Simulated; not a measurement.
# CsSbSe3 (model cell, started as cubic perovskite with Sb in the octahedra): phonon inputs changed, part 2 of 2

Which inputs matter for the phonons of CsSbSe3 (model cell, started as cubic perovskite with Sb in the octahedra), and which break the run?

DFT PBEsol, scalar-relativistic, plane waves, PAW; PAW set soft_1.

So far, highest frequency on the path or at a solved wavevector (cm⁻¹): step 3 (phonons on a q mesh) 166.

The structure was built from a prototype and need not be the compound's stable phase.

## Step 5: Test: Fermi-Dirac smearing 0.25 eV

The change under test: Fermi-Dirac smearing 0.25 eV. Smearing changes how the states near the Fermi level or the gap screen a displacement.

This step: DFT PBEsol, scalar-relativistic, plane waves, PAW; PAW set soft_1.

input.yaml reads:

```yaml
crystal:
  lattice:
    - [5.3818518704, 0.0, 0.0]
    - [0.0, 5.3818518704, 0.0]
    - [0.0, 0.0, 5.3818518704]
  atoms:
    - { symbol: Cs, position: [0.0, 0.0, 0.0] }
    - { symbol: Sb, position: [0.5, 0.5, 0.5] }
    - { symbol: Se, position: [0.5, 0.5, 0.0] }
    - { symbol: Se, position: [0.5, 0.0, 0.5] }
    - { symbol: Se, position: [0.0, 0.5, 0.5] }
kpoints:
  mp_grid: { grid: [8, 8, 8] }
hamiltonian:
  xc: pbesol
  pseudopotentials: { kind: paw, paw: { folder: soft_1 }, xc_functional: pbe }
scf:
  occupations: { method: fermi_dirac, width: 0.25 }
output:
  eigenvalues: true
phonons:
  method: dfpt
  qmesh: [2, 2, 2]
  temperatures: { t_max: 1000, t_step: 50 }
  qpath:
    path:
      - [[0.0, 0.0, 0.0], [0.0, 0.5, 0.0], [0.5, 0.5, 0.0], [0.0, 0.0, 0.0], [0.5, 0.5, 0.5], [0.0, 0.5, 0.0]]
      - [[0.5, 0.5, 0.5], [0.5, 0.5, 0.0]]
    npoints: 10
```

The run is started by

```sh
$ dft run input.yaml --threads 8 --pin off --max-ram 16384MiB --backend cpu --events-out ev --progress --plain --runs-dir out
```

Numbers of over 12 decimals in the logs are rounded to 6 here.

The log of the run:

```text
band count auto-derived: 47 (N_el = 72.0; filled up to band 36; 44 by the electrons, moments and atoms)
Engine: dft, aarch64-unknown-linux-gnu
Pseudopotentials: kind: paw
Pseudopotential: Cs, paw, valence charge 9, recommended cutoff 420 eV (normal), soft_1/Cs.paw
Pseudopotential: Sb, paw, valence charge 15, recommended cutoff 420 eV (normal), soft_1/Sb.paw
Pseudopotential: Se, paw, valence charge 16, recommended cutoff 420 eV (normal), soft_1/Se.paw
Functional definition: PBEsol
  exchange = pbesol_x
  correlation = pbesol_c
Crystal: 5 atoms, lattice volume = 155.882 Å³
Basis set: ecut = 420 eV, 2969 PW (Γ), exchange–correlation on 72×72×72 points (8 copies of the dense FFT grid, shifted against one another)
Bands: 47, of which v1, the nominal top of the filled ones, is band 36 counted from 1 (35 counted from 0)
Symmetry: 48 space group operations
k-points: 35 of 512
Non-local potential: Cs, projectors of the file, l = 0: 3, l = 1: 2, l = 2: 2, l = 3: 2
Non-local potential: Sb, projectors of the file, l = 0: 2, l = 1: 2, l = 2: 2, l = 3: 1
Non-local potential: Se, projectors of the file, l = 0: 2, l = 1: 2, l = 2: 3, l = 3: 1
PAW form: soft (Blöchl's): semilocal exchange-correlation on the pseudo side does not see the compensation charge
PAW frozen core: Cs, regenerated for the run's functional, and the local potential with it (the file was generated under x = pbe(κ = 0.804, μ = 0.219515), c = pbe(β = 0.066725))
PAW frozen core: Sb, regenerated for the run's functional, and the local potential with it (the file was generated under x = pbe(κ = 0.804, μ = 0.219515), c = pbe(β = 0.066725))
PAW frozen core: Se, regenerated for the run's functional, and the local potential with it (the file was generated under x = pbe(κ = 0.804, μ = 0.219515), c = pbe(β = 0.066725))
PAW one-centre angular grid: Cs, 194 points (default); XC on 64 Gauss nodes
PAW one-centre angular grid: Sb, 590 points (default); XC on 64 Gauss nodes
PAW one-centre angular grid: Se, 590 points (default); XC on 64 Gauss nodes
Initial density: superposition of atomic densities (chi_scale 0.1, normalization cell, long waves kept (reshape's long-wave potential 0.00 eV rms))
Initial wavefunctions: pseudopotential atomic-orbital guess
Functional: x = pbesol(κ = 0.804, μ = 0.123457), c = pbesol(β = 0.046)
SCF iter   1: F=—  HF=-28270.282940 eV  |F-HF|=—  |Δ(HF+E_count)|=         —  Δρ=2.98e-2  dr2=3.52e0  ethr=3.10e-3  ⟨swp⟩=8.7  Hψ=7465  notcnv=0
preconditioner: auto → LDOS  [metal: Δε(μ)=0.006 eV  Ē_g=10.641 eV  σ=0.250 eV  W_gap=0.01  n_scr=32 (ndim 8)  ℏωp=16.3 eV  f_vac=0.024  D(μ)=3.31/eV (n_scr^D=18)  β→1.0]
SCF iter   2: F=—  HF=-28268.787262 eV  |F-HF|=—  |Δ(HF+E_count)|=    1.50e0  Δρ=1.19e-2  dr2=2.23e-1  ethr=3.10e-3  ⟨swp⟩=4.5  Hψ=3349  notcnv=0
SCF iter   3: F=—  HF=-28268.724171 eV  |F-HF|=—  |Δ(HF+E_count)|=   6.31e-2  Δρ=1.75e-3  dr2=6.28e-3  ethr=3.09e-4  ⟨swp⟩=2.3  Hψ=3526  notcnv=0  defer=2
SCF iter   4: F=—  HF=-28268.719427 eV  |F-HF|=—  |Δ(HF+E_count)|=   4.74e-3  Δρ=4.89e-4  dr2=4.16e-4  ethr=8.72e-6  ⟨swp⟩=2.0  Hψ=3058  notcnv=0  defer=2
SCF iter   5: F=—  HF=-28268.719281 eV  |F-HF|=—  |Δ(HF+E_count)|=   1.46e-4  Δρ=1.43e-4  dr2=3.37e-5  ethr=5.78e-7  ⟨swp⟩=2.0  Hψ=2929  notcnv=0  defer=2
SCF iter   6: F=—  HF=-28268.719319 eV  |F-HF|=—  |Δ(HF+E_count)|=   3.83e-5  Δρ=4.26e-5  dr2=3.00e-6  ethr=4.68e-8  ⟨swp⟩=2.0  Hψ=2386  notcnv=0  defer=2
SCF iter   7: F=—  HF=-28268.719319 eV  |F-HF|=—  |Δ(HF+E_count)|=   2.90e-8  Δρ=9.87e-6  dr2=1.59e-7  ethr=4.17e-9  ⟨swp⟩=2.0  Hψ=2406  notcnv=0  defer=2
SCF iter   8: F=—  HF=-28268.719319 eV  |F-HF|=—  |Δ(HF+E_count)|=  1.02e-10  Δρ=1.23e-6  dr2=1.74e-9  ethr=2.21e-10  ⟨swp⟩=2.5  Hψ=2913  notcnv=0  defer=2
SCF iter   9: F=—  HF=-28268.719319 eV  |F-HF|=—  |Δ(HF+E_count)|=  7.09e-10  Δρ=2.80e-7  dr2=7.66e-11  ethr=2.42e-12  ⟨swp⟩=2.0  Hψ=2587  notcnv=0  defer=2
SCF iter  10: F=-28268.719319 eV  HF=-28268.719319 eV  |F-HF|=7.28e-12  |Δ(HF+E_count)|=  7.28e-11  Δρ=3.99e-8  dr2=2.79e-12  ethr=1.00e-12  ⟨swp⟩=8.1  Hψ=7985  notcnv=0
SCF 1 converged in 10 iterations: F = -28268.719319 eV  dr2 = 2.79e-12
[...]
eigensolver tolerance schedule: the retry pair's looser diagonalisation over-reported the residual by 651617.89 of it (diagonalisation noise at an unbounded share of the residual, at the tolerance the schedule requests for it); recorded, not acted on — ethr = c·dr2/N_el stays at c = 1.0e-1
[...]
SCF 2 converged in 6 iterations: F = -28268.719319 eV  dr2 = 2.00e-12
[...]
phonons: the bands overlap, so this run is a metal and interpolates without the dipole-dipole term. If the crystal is really an insulator or semiconductor, its LO-TO splitting is missing
NSCF: frozen V_eff on 35 k-points
NSCF: frozen V_eff on 125 k-points
DFPT response loops at q = (0, 0, 0) (fractional): preconditioner auto → Kerker (q_TF=auto, 2.399 Å⁻¹) (partly filled bands, converged f_vac=0.038); β = 1.00, the filter's whole step (`scf.mixing.beta` (0.50) is not read by the response loops under this deck's `scf.mixing.preconditioner`; to damp them name `kerker` or `kerker_dos`, under which they read `scf.mixing.beta`, and type it under 1.00, their step now; both keys bind the ground state too); Broyden in place of MSR1
NSCF: frozen V_eff on 250 k-points
DFPT response loops at q = (0, 0, -0.5) (fractional): mixed as the last ones told, above
NSCF: frozen V_eff on 250 k-points
DFPT response loops at q = (0, -0.5, -0.5) (fractional): mixed as the last ones told, above
NSCF: frozen V_eff on 250 k-points
DFPT response loops at q = (-0.5, -0.5, -0.5) (fractional): mixed as the last ones told, above
```

Wall time 4 min (8 threads of Arm Neoverse V2, shared host); peak memory 2.5 GiB.

The run was cut off at the time limit after its SCF cycle had converged; no result of it is taken.

The program's message: “Warning:”

## Step 6: Summary of results

* highest optical mode at the zone centre (no LO-TO term), base: 96.8 cm⁻¹
* lowest optical zone-centre mode, base: -65.7 cm⁻¹

With Raman by displacements the run was refused at the start: Raman tensors asked of finite displacements. With Fermi-Dirac smearing 0.25 eV the run was stopped at its time limit after 240 s, which says nothing on the setting. The base run itself has imaginary modes: it ran to its end, but the structure is not a minimum. With no gap, or one that is small against the smearing, the frequencies hang on the k mesh and the smearing, most of all near Kohn anomalies. Spin-orbit coupling is left out, which can matter for the heavy elements here. The PAW files were made for PBE and serve the other functionals too. The starting cell was built on a prototype and not taken from a measurement, so the phase need not exist. These are harmonic frequencies at zero temperature: anharmonic shifts, linewidths and thermal expansion are left out.

[Logs are printed without paths, hosts, clocks, repeated set-up lines and the standing remarks that a program may print on its own settings, such as how far it seeks lower states.]

[Hosts, paths, dates, database ids (printed as entryN), source tags and the programs' standing remarks are cut or masked in the printed files.]
